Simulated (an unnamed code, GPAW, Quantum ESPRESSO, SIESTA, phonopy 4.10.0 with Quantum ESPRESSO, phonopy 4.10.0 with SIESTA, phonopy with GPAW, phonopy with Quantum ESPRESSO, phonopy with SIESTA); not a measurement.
# NbTe2 (P-6m2): modes at Γ in several programs

Aim: the zone-centre modes of NbTe2 (P-6m2) from the forces on displaced atoms, in more than one program.

Main program and level: unnamed code; DFT LDA, scalar-relativistic, plane waves, PAW (first level).

This is a report of a sequence of runs, with most program output left out.

**1. Set-up**

The cell holds 3 atoms: 1 Nb and 2 Te. Cell: a = 3.670 Å, b = 3.670 Å, c = 20.000 Å, α = 90.0°, β = 90.0°, γ = 120.0°. Vacuum lies along c.

**2. A probe with smearing**

A cheap run with smearing and empty bands tells whether the crystal has a gap, which sets the smearing width and the k meshes later on.

File input.yaml:

```yaml
crystal:
  lattice:
    - [3.67, 0.0, 0.0]
    - [-1.835, 3.17831, 0.0]
    - [0.0, 0.0, 20.0]
  atoms:
    - { symbol: Nb, position: [0.333333, 0.666667, 0.5] }
    - { symbol: Te, position: [0.666667, 0.333333, 0.59] }
    - { symbol: Te, position: [0.666667, 0.333333, 0.41] }
  periodic: [true, true, false]
kpoints:
  mp_grid: { grid: [6, 6, 1] }
hamiltonian:
  xc: lda
scf:
  occupations: { method: gaussian, width: 0.1 }
output:
  forces: true
  stress: true
  eigenvalues: true
```

Run with:

```bash
$ dft run input.yaml --threads 2 --pin off --max-ram 5120MiB --backend cpu --events-out ev --progress --plain --runs-dir out
```

It took 3.3 s on 2 threads of Arm Neoverse V1, shared host; peak memory 0.45 GiB.

Numbers from this step:

| Item | Value |
| --- | --- |
| gap on the k-mesh | 0 eV |
| area per atom | 3.888 Å² |

No gap opens on this mesh, so smearing is kept.

**3. Relaxation**

Harmonic phonons need atoms free of forces, and the cell at zero pressure is wanted, so the reference level first brings cell and atoms to rest.

Changes to input.yaml since step 2:

```diff
@@ -11,3 +11,3 @@
 kpoints:
-  mp_grid: { grid: [6, 6, 1] }
+  mp_grid: { grid: [12, 12, 1] }
 hamiltonian:
@@ -20 +20,6 @@
   eigenvalues: true
+relax:
+  adjacent_minimum: "off"
+  f_tol: 0.005
+  max_steps: 80
+  cell: { stress_2d_tol: 0.02 }
```

Elapsed: 65 s, on 2 threads; peak memory 0.57 GiB; 2.2 min of CPU time.

The steps of the relaxation:

| step | energy less that of the first step (eV) | largest force component (eV/Å) | volume (Å³) |
| --- | --- | --- | --- |
| 1 | 0.0000 | 0.0140 | 361.60 |
| 2 | -0.0272 | 0.1155 | 345.54 |
| 3 | -0.0164 | 0.3715 | 343.00 |
| 4 | -0.0284 | 0.0059 | 345.51 |
| 5 | -0.0284 | 0.0002 | 345.68 |
| 6* | -0.0277 | 0.0003 | 345.68 |

Relaxation steps marked * repeat the geometry before them on a plane-wave basis chosen anew for their cell, so energy and pressure can jump there. Relaxation step 3 was tried and not accepted.

The run keeps the 12 symmetry operations that it works with, so distortions that break them were not tested.

| cell as run | before | after | change |
| --- | --- | --- | --- |
| a (Å) | 3.670 | 3.588 | -2.2 % |
| b (Å) | 3.670 | 3.588 | -2.2 % |

The atoms that moved most (Å, along periodic axes as changes of fractional coordinates times the final cell, across vacuum about the mean position):

| atom | dx | dy | dz | length |
| --- | --- | --- | --- | --- |
| Te2 | 0.000 | 0.000 | 0.036 | 0.036 |
| Te3 | 0.000 | 0.000 | -0.036 | 0.036 |

The relaxed structure:

```
Nb Te
1.0
     3.58832    0.00000    0.00000
    -1.79416    3.10757    0.00000
     0.00000    0.00000   31.00000
Nb Te
1 2
Direct
  0.33333 0.66667 0.32258
  0.66667 0.33333 0.38181
  0.66667 0.33333 0.26336
```

Numbers from this step:

| Quantity | Value |
| --- | --- |
| area per atom | 3.717 Å² |

**4. Tight relaxation**

Linear response wants forces and stress near zero, so the relaxation is tightened. Mesh or smearing change with it, which can move the cell a little.

File input.yaml:

```yaml
crystal:
  lattice:
    - [3.5883184997, 0.0, 0.0]
    - [-1.7941592498, 3.1075749776, 0.0]
    - [0.0, 0.0, 31.0]
  atoms:
    - { symbol: Nb, position: [0.3333333333, 0.6666666667, 0.3225806452] }
    - { symbol: Te, position: [0.6666666667, 0.3333333333, 0.3818054981] }
    - { symbol: Te, position: [0.6666666667, 0.3333333333, 0.2633557922] }
  periodic: [true, true, false]
kpoints:
  mp_grid: { grid: [12, 12, 1] }
hamiltonian:
  xc: lda
scf:
  occupations: { method: methfessel_paxton, width: 0.15 }
output:
  forces: true
  stress: true
  eigenvalues: true
  write_density: true
  write_potential: true
  elf: true
  volumetric_format: npy
relax:
  adjacent_minimum: "off"
  f_tol: 0.001
  max_steps: 60
  cell: { stress_2d_tol: 0.002 }
```

It took 51 s on 2 threads; peak memory 0.56 GiB; 1.7 min of CPU time.

Little changed from the start: no atom moved by 0.005 Å and no cell edge by 0.1 %.

Worked out from the results:

| Property | Result |
| --- | --- |
| area per atom | 3.723 Å² |

**5. Reference phonons by linear response**

Linear response needs no supercell and no finite shift, so it serves as the reference.

File input.yaml:

```yaml
crystal:
  lattice:
    - [3.5909998551, 0.0, 0.0]
    - [-1.7954999275, 3.1098970995, 0.0]
    - [0.0, 0.0, 31.0]
  atoms:
    - { symbol: Nb, position: [0.3333333333, 0.6666666667, 0.3225806452] }
    - { symbol: Te, position: [0.6666666667, 0.3333333333, 0.3817425463] }
    - { symbol: Te, position: [0.6666666667, 0.3333333333, 0.263418744] }
  periodic: [true, true, false]
kpoints:
  mp_grid: { grid: [12, 12, 1] }
hamiltonian:
  xc: lda
scf:
  occupations: { method: fermi_dirac, width: 0.1 }
output:
  eigenvalues: true
phonons:
  method: dfpt
```

Run time: 3.6 min. Hardware: 2 threads; peak memory 1.5 GiB; 7.1 min of CPU time.

Numbers from this step:

```
sum-rule residual before enforcement             : 1.92e-4 eV/Å²
highest optical zone-centre mode (no LO-TO term) : 254.2 cm⁻¹
lowest optical zone-centre mode                  : 93.97 cm⁻¹
```

No LO-TO term; unit eigenvectors of the mass-weighted matrix. The modes at Γ (shares of kinetic energy by element, %):

| mode | frequency (cm⁻¹) | Nb % | Te % |
| --- | --- | --- | --- |
| 1 | 0.0 | 27 | 73 |
| 2 | 0.0 | 27 | 73 |
| 3 | 0.0 | 27 | 73 |
| 4 | 94.0 | 0 | 100 |
| 5 | 94.0 | 0 | 100 |
| 6 | 157.5 | 0 | 100 |
| 7 | 197.0 | 73 | 27 |
| 8 | 197.0 | 73 | 27 |
| 9 | 254.1 | 73 | 27 |

Displacements in mode 4 (94.0 cm⁻¹), the largest set to 1:
```
Nb1  0.00  0.00  0.00
Te2 -0.13  1.00  0.00
Te3  0.13 -1.00  0.00
```

Displacements in mode 9 (254.1 cm⁻¹), the largest set to 1:
```
Nb1  0.00  0.00  1.00
Te2  0.00  0.00 -0.36
Te3  0.00  0.00 -0.36
```

The lowest optical mode at Γ lies at 94 cm⁻¹.

**6. Relaxing the atoms, Quantum ESPRESSO LDA**

The cell is kept, and the atoms are brought to rest at this level, so that the force constants belong to its own geometry. Plane waves with GBRV ultrasoft potentials: the basis doesn't move with the atoms and converges with the cutoff.

This step: DFT LDA, plane waves, GBRV ultrasoft pseudopotentials (Quantum ESPRESSO 7.5).

File relax.py:

```python
import os
import numpy as np
from ase.io import read, write
from ase.calculators.espresso import Espresso, EspressoProfile
from ase.constraints import FixSymmetry
from ase.optimize import BFGS

def calculator(label):
    return Espresso(profile=EspressoProfile(command='mpirun -n 2 pw.x -nk 2', pseudo_dir=os.path.abspath('pseudo')), directory=label,
                    pseudopotentials={'Nb': 'Nb.upf', 'Te': 'Te.upf'}, kpts=(12, 12, 1),
                    input_data=dict(ecutwfc=40.0, ecutrho=240.0, occupations='smearing', smearing='fd', degauss=0.00735, conv_thr=1e-10,
                                    mixing_beta=0.7, electron_maxstep=200, tprnfor=True, tstress=False))

atoms = read('POSCAR')
atoms.set_constraint(FixSymmetry(atoms, symprec=1e-3))
atoms.calc = calculator('relax')
opt = BFGS(atoms, trajectory='relax.traj')
if not opt.run(fmax=0.002, steps=80):
    raise RuntimeError('relaxation not converged')
print('cell', atoms.cell.cellpar().round(4), 'volume per atom', round(atoms.get_volume() / len(atoms), 4))
```

File POSCAR:

```
Nb Te
 1.0000000000000000
     3.5909998550796622   -0.0000000000288890    0.0000000000000000
    -1.7954999275148122    3.1098970994996695    0.0000000000000000
     0.0000000000000000    0.0000000000000000   31.0000000000000000
 Nb  Te 
   1   2
Direct
  0.3333333333333334  0.6666666666666667  0.3225806451666667
  0.6666666666666664  0.3333333333333332  0.3817425463332977
  0.6666666666666664  0.3333333333333332  0.2634187440000355
```

Run with:

```bash
$ python relax.py
```

Relaxation path:

| step | energy less that of the first step (eV) | largest force (eV/Å) |
| --- | --- | --- |
| 1 | 0.0000 | 0.1284 |
| 2 | -0.0004 | 0.1065 |
| 3 | -0.0014 | 0.0016 |

The atoms that moved most (Å):

| atom | dx | dy | dz | length |
| --- | --- | --- | --- | --- |
| Te2 | 0.000 | 0.000 | 0.011 | 0.011 |
| Te3 | 0.000 | 0.000 | -0.011 | 0.011 |

The relaxed structure:

```
Nb Te
1.0
     3.59100    0.00000    0.00000
    -1.79550    3.10990    0.00000
     0.00000    0.00000   31.00000
Nb Te
1 2
Direct
  0.33333 0.66667 0.32258
  0.66667 0.33333 0.38209
  0.66667 0.33333 0.26307
```

The free energy falls by 0.5 meV an atom, and the optimiser's largest gradient ends at 0.002 eV/Å.

**7. Displaced cells, Quantum ESPRESSO LDA**

At the zone centre all cells move alike, so single atoms of the unit cell are moved, by 0.03 Å along the few directions that symmetry leaves unlike. In this tall cell the chosen directions point almost along c, so the in-plane shifts are only some thousandths of an Å and the in-plane and shear modes carry more noise.

File forces.py:

```python
import os
import numpy as np
from ase.io import read, write
from ase.calculators.espresso import Espresso, EspressoProfile
from glob import glob

def calculator(label):
    return Espresso(profile=EspressoProfile(command='mpirun -n 2 pw.x -nk 2', pseudo_dir=os.path.abspath('pseudo')), directory=label,
                    pseudopotentials={'Nb': 'Nb.upf', 'Te': 'Te.upf'}, kpts=(12, 12, 1),
                    input_data=dict(ecutwfc=40.0, ecutrho=240.0, occupations='smearing', smearing='fd', degauss=0.00735, conv_thr=1e-10,
                                    mixing_beta=0.7, electron_maxstep=200, tprnfor=True, tstress=False))

forces = []
for name in sorted(glob('POSCAR-*')):
    atoms = read(name, format='vasp')
    atoms.calc = calculator(name.replace('POSCAR', 'disp'))
    forces.append(atoms.get_forces())
    print(name, 'energy', round(atoms.get_potential_energy(), 6), 'eV  largest force', round(float(abs(forces[-1]).max()), 5), 'eV/A', flush=True)
np.save('forces.npy', np.array(forces))
```

File POSCAR:

```
Nb Te
 1.0000000000000000
     3.5909998778370382    0.0000000000000000    0.0000000000000000
    -1.7954999139185188    3.1098971336274466    0.0000000000000000
     0.0000000000000000    0.0000000000000000   31.0000000000000000
 Nb  Te 
   1   2
Direct
  0.3333333333333333  0.6666666666666666  0.3225806000000000
  0.6666666666666666  0.3333333333333333  0.3820899500000000
  0.6666666666666666  0.3333333333333333  0.2630712500000000
```

File displace.py:

```python
import phonopy
from phonopy.interface.calculator import read_crystal_structure, write_supercells_with_displacements

cell, info = read_crystal_structure('POSCAR', interface_mode='vasp')
ph = phonopy.Phonopy(cell, supercell_matrix=[1, 1, 1], primitive_matrix='P')
ph.generate_displacements(distance=0.03)
write_supercells_with_displacements('vasp', ph.supercell, ph.supercells_with_displacements)
ph.save('phonopy_disp.yaml')
print(len(ph.supercells_with_displacements), 'displaced supercells of', len(ph.supercell), 'atoms')
```

Run with:

```bash
$ python displace.py
$ python forces.py
```

The largest force components lie between 0.29 and 0.50 eV/Å.

**8. Force constants by phonopy, Quantum ESPRESSO LDA**

Forces over shifts give the constants, symmetry fills in the rest, and the drift of the forces is removed so that the acoustic modes vanish at Γ.

File phonons.py:

```python
import numpy as np
import phonopy

ph = phonopy.load('phonopy_disp.yaml', produce_fc=False, is_nac=False)
f = np.load('forces.npy')
ph.forces = f - f.mean(axis=1, keepdims=True)
ph.produce_force_constants()
ph.symmetrize_force_constants()
ph.run_qpoints([[0, 0, 0]])
print('THz', np.round(ph.qpoints.frequencies[0], 3))
ph.set_irreps([0, 0, 0], degeneracy_tolerance=0.05)
ph.show_irreps()
```

Run with:

```bash
$ python phonons.py
```

Worked out from the results:

- highest optical zone-centre mode (no LO-TO term): 257.6 cm⁻¹
- lowest optical zone-centre mode: 94.14 cm⁻¹

No LO-TO term; unit eigenvectors of the mass-weighted matrix. Modes at Γ, with each element's share of the kinetic energy:

| mode | frequency (cm⁻¹) | Nb % | Te % |
| --- | --- | --- | --- |
| 1 | 0.0 | 27 | 73 |
| 2 | 0.0 | 27 | 73 |
| 3 | 0.0 | 27 | 73 |
| 4 | 94.1 | 0 | 100 |
| 5 | 94.1 | 0 | 100 |
| 6 | 157.2 | 0 | 100 |
| 7 | 196.6 | 73 | 27 |
| 8 | 196.6 | 73 | 27 |
| 9 | 257.6 | 73 | 27 |

The highest optical mode goes from 254 cm⁻¹ in the first level to 258 cm⁻¹ in the same cell.

**9. The two compared: unnamed-code LDA and Quantum ESPRESSO LDA GBRV ultrasoft 40**

Modes are matched by rank at each shared wavevector, so modes of unlike symmetry can be paired where their order differs.

Numbers from this step:

```
root-mean-square difference : 1.45 cm⁻¹
largest difference          : 3.49 cm⁻¹
```

Mode numbers are those of the first run; the acoustic modes at Γ are left out. Frequencies side by side, by row:

| q (reciprocal lattice) | mode | unnamed-code LDA (cm⁻¹) | Quantum ESPRESSO LDA GBRV ultrasoft 40 (cm⁻¹) |
| --- | --- | --- | --- |
| 0 0 0 | 4 | 93.97 | 94.14 |
| 0 0 0 | 5 | 93.97 | 94.14 |
| 0 0 0 | 6 | 157.5 | 157.2 |
| 0 0 0 | 7 | 197 | 196.6 |
| 0 0 0 | 8 | 197 | 196.6 |
| 0 0 0 | 9 | 254.2 | 257.6 |

The largest difference on the solved modes is 3.5 cm⁻¹, 1.4 % of the first level's highest frequency, between 254 and 258 cm⁻¹ as paired by rank.

**10. Relaxing the cell, SIESTA LDA DZP**

A level has its own equilibrium cell, which is sought here; levels that aren't relaxed below take the first one's cell. Strictly confined atomic orbitals (DZP) keep the basis small; forces then carry an error of the basis and a ripple from the real-space grid.

This step: DFT LDA, numerical atomic orbitals (DZP), PseudoDojo norm-conserving pseudopotentials converted to PSML (SIESTA 5.4.2).

File relax.py:

```python
import os
import numpy as np
from ase.io import read, write
from ase.units import Rydberg
from ase.calculators.siesta import Siesta
from ase.calculators.siesta.parameters import Species
from ase.constraints import FixSymmetry
from ase.optimize import BFGS
from ase.filters import FrechetCellFilter

def calculator(label):
    return Siesta(label='siesta', directory=label, command='mpirun -n 2 siesta < PREFIX.fdf > PREFIX.out', xc='PW92', basis_set='DZP',
                  energy_shift=0.01 * Rydberg, mesh_cutoff=300 * Rydberg, spin='non-polarized', pseudo_path=os.path.abspath('pseudo'), symlink_pseudos=True,
                  species=[Species(symbol=e, basis_set='DZP', pseudopotential=e + '.psml') for e in ['Nb', 'Te']],
                  fdf_arguments={'kgrid.MonkhorstPack': ['12 0 0 0.0', '0 12 0 0.0', '0 0 1 0.0'], 'SCF.DM.Tolerance': 1e-6, 'MaxSCFIterations': 200, 'SCF.MustConverge': True,
                                 'ElectronicTemperature': '0.1 eV', 'SCF.Mixer.Weight': 0.2, 'SCF.Mixer.History': 8, 'Diag.ParallelOverK': True})

atoms = read('POSCAR')
atoms.set_constraint(FixSymmetry(atoms, symprec=1e-3))
atoms.calc = calculator('relax')
opt = BFGS(FrechetCellFilter(atoms, mask=[1, 1, 0, 0, 0, 1]), trajectory='relax.traj')
if not opt.run(fmax=0.002, steps=80):
    raise RuntimeError('relaxation not converged')
print('cell', atoms.cell.cellpar().round(4), 'volume per atom', round(atoms.get_volume() / len(atoms), 4))
```

File POSCAR:

```
Nb Te
 1.0000000000000000
     3.5909998550796622   -0.0000000000288890    0.0000000000000000
    -1.7954999275148122    3.1098970994996695    0.0000000000000000
     0.0000000000000000    0.0000000000000000   31.0000000000000000
 Nb  Te 
   1   2
Direct
  0.3333333333333334  0.6666666666666667  0.3225806451666667
  0.6666666666666664  0.3333333333333332  0.3817425463332977
  0.6666666666666664  0.3333333333333332  0.2634187440000355
```

Run with:

```bash
$ python relax.py
```

The steps of the relaxation:

| step | energy less that of the first step (eV) | largest force (eV/Å) | volume (Å³) |
| --- | --- | --- | --- |
| 1 | 0.0000 | 0.3268 | 346.20 |
| 2 | -0.0031 | 0.2783 | 345.89 |
| 3 | -0.0153 | 0.0186 | 343.05 |
| 4 | -0.0179 | 0.0728 | 341.28 |
| 5 | -0.0234 | 0.1424 | 335.70 |
| 6 | -0.0260 | 0.1135 | 332.03 |
| 7 | -0.0273 | 0.0328 | 330.31 |
| 8 | -0.0274 | 0.0015 | 330.42 |

| cell as run | before | after | change |
| --- | --- | --- | --- |
| a (Å) | 3.591 | 3.508 | -2.3 % |
| b (Å) | 3.591 | 3.508 | -2.3 % |

The atoms that moved most (Å, along periodic axes as changes of fractional coordinates times the final cell, across vacuum about the mean position):

| atom | dx | dy | dz | length |
| --- | --- | --- | --- | --- |
| Te2 | 0.000 | 0.000 | 0.074 | 0.074 |
| Te3 | 0.000 | 0.000 | -0.074 | 0.074 |

Final coordinates:

```
Nb Te
1.0
     3.50824    0.00000    0.00000
    -1.75412    3.03822    0.00000
     0.00000    0.00000   31.00000
Nb Te
1 2
Direct
  0.33333 0.66667 0.32258
  0.66667 0.33333 0.38412
  0.66667 0.33333 0.26104
```

Worked out from the results:

| Quantity | Value |
| --- | --- |
| area per atom | 3.553 Å² |

The free energy falls by 9.1 meV an atom, and the optimiser's largest gradient, the cell's included, ends at 0.001 eV/Å.

**11. Forces on displaced atoms, SIESTA LDA DZP (own cell)**

In this tall cell the chosen directions point almost along c, so the in-plane shifts are only some thousandths of an Å and the in-plane and shear modes carry more noise.

File forces.py:

```python
import os
import numpy as np
from ase.io import read, write
from ase.units import Rydberg
from ase.calculators.siesta import Siesta
from ase.calculators.siesta.parameters import Species
from glob import glob

def calculator(label):
    return Siesta(label='siesta', directory=label, command='mpirun -n 2 siesta < PREFIX.fdf > PREFIX.out', xc='PW92', basis_set='DZP',
                  energy_shift=0.01 * Rydberg, mesh_cutoff=300 * Rydberg, spin='non-polarized', pseudo_path=os.path.abspath('pseudo'), symlink_pseudos=True,
                  species=[Species(symbol=e, basis_set='DZP', pseudopotential=e + '.psml') for e in ['Nb', 'Te']],
                  fdf_arguments={'kgrid.MonkhorstPack': ['12 0 0 0.0', '0 12 0 0.0', '0 0 1 0.0'], 'SCF.DM.Tolerance': 1e-6, 'MaxSCFIterations': 200, 'SCF.MustConverge': True,
                                 'ElectronicTemperature': '0.1 eV', 'SCF.Mixer.Weight': 0.2, 'SCF.Mixer.History': 8, 'Diag.ParallelOverK': True})

forces = []
for name in sorted(glob('POSCAR-*')):
    atoms = read(name, format='vasp')
    atoms.calc = calculator(name.replace('POSCAR', 'disp'))
    forces.append(atoms.get_forces())
    print(name, 'energy', round(atoms.get_potential_energy(), 6), 'eV  largest force', round(float(abs(forces[-1]).max()), 5), 'eV/A', flush=True)
np.save('forces.npy', np.array(forces))
```

File POSCAR:

```
Nb Te
 1.0000000000000000
     3.5082378746431404    0.0000000000000000    0.0000000000000000
    -1.7541189123215699    3.0382231363934431    0.0000000000000000
     0.0000000000000000    0.0000000000000000   31.0000000000000000
 Nb  Te 
   1   2
Direct
  0.3333333333333333  0.6666666666666666  0.3225806000000000
  0.6666666666666667  0.3333333333333333  0.3841195500000000
  0.6666666666666667  0.3333333333333333  0.2610416500000000
```

displace.py is that of step 7.

Run with:

```bash
$ python displace.py
$ python forces.py
```

The largest force components lie between 0.31 and 0.58 eV/Å.

**12. From forces to phonons, SIESTA LDA DZP (own cell)**

phonons.py is that of step 8.

Run with:

```bash
$ python phonons.py
```

Numbers from this step:

| Item | Value |
| --- | --- |
| highest optical zone-centre mode (no LO-TO term) | 277.8 cm⁻¹ |
| lowest optical zone-centre mode | 98.29 cm⁻¹ |

No LO-TO term; unit eigenvectors of the mass-weighted matrix. Modes at Γ, with each element's share of the kinetic energy:

| mode | frequency (cm⁻¹) | Nb % | Te % |
| --- | --- | --- | --- |
| 1 | 0.0 | 27 | 73 |
| 2 | 0.0 | 27 | 73 |
| 3 | 0.0 | 27 | 73 |
| 4 | 98.3 | 0 | 100 |
| 5 | 98.3 | 0 | 100 |
| 6 | 155.7 | 0 | 100 |
| 7 | 166.5 | 73 | 27 |
| 8 | 166.5 | 73 | 27 |
| 9 | 277.8 | 73 | 27 |

The highest optical mode goes from 254 cm⁻¹ in the first level to 278 cm⁻¹, in a cell 4.6 % smaller, which alone would push it that way.

**13. Side by side: unnamed-code LDA and SIESTA LDA DZP (own cell)**

Modes are paired by rank here, not by symmetry.

Numbers from this step:

| Quantity | Value |
| --- | --- |
| root-mean-square difference | 20.25 cm⁻¹ |
| largest difference | 30.48 cm⁻¹ |

Mode numbers are those of the first run; the acoustic modes at Γ are left out. Frequencies side by side, by row:

| q (reciprocal lattice) | mode | unnamed-code LDA (cm⁻¹) | SIESTA LDA DZP (own cell) (cm⁻¹) |
| --- | --- | --- | --- |
| 0 0 0 | 4 | 93.97 | 98.29 |
| 0 0 0 | 5 | 93.97 | 98.29 |
| 0 0 0 | 6 | 157.5 | 155.7 |
| 0 0 0 | 7 | 197 | 166.6 |
| 0 0 0 | 8 | 197 | 166.6 |
| 0 0 0 | 9 | 254.2 | 277.8 |

The largest difference on the solved modes is 30.5 cm⁻¹, 12 % of the first level's highest frequency, between 197 and 167 cm⁻¹ as paired by rank.

(Part 1 of 2 ends here.)

[Host names and launcher messages were left out of these logs when they were recorded.]

[Logs are printed without paths, hosts, clocks, repeated set-up lines and the standing remarks that a program may print on its own settings, such as how far it seeks lower states.]

[Hosts, paths, dates, database ids (printed as entryN), source tags and the programs' standing remarks are cut or masked in the printed files.]
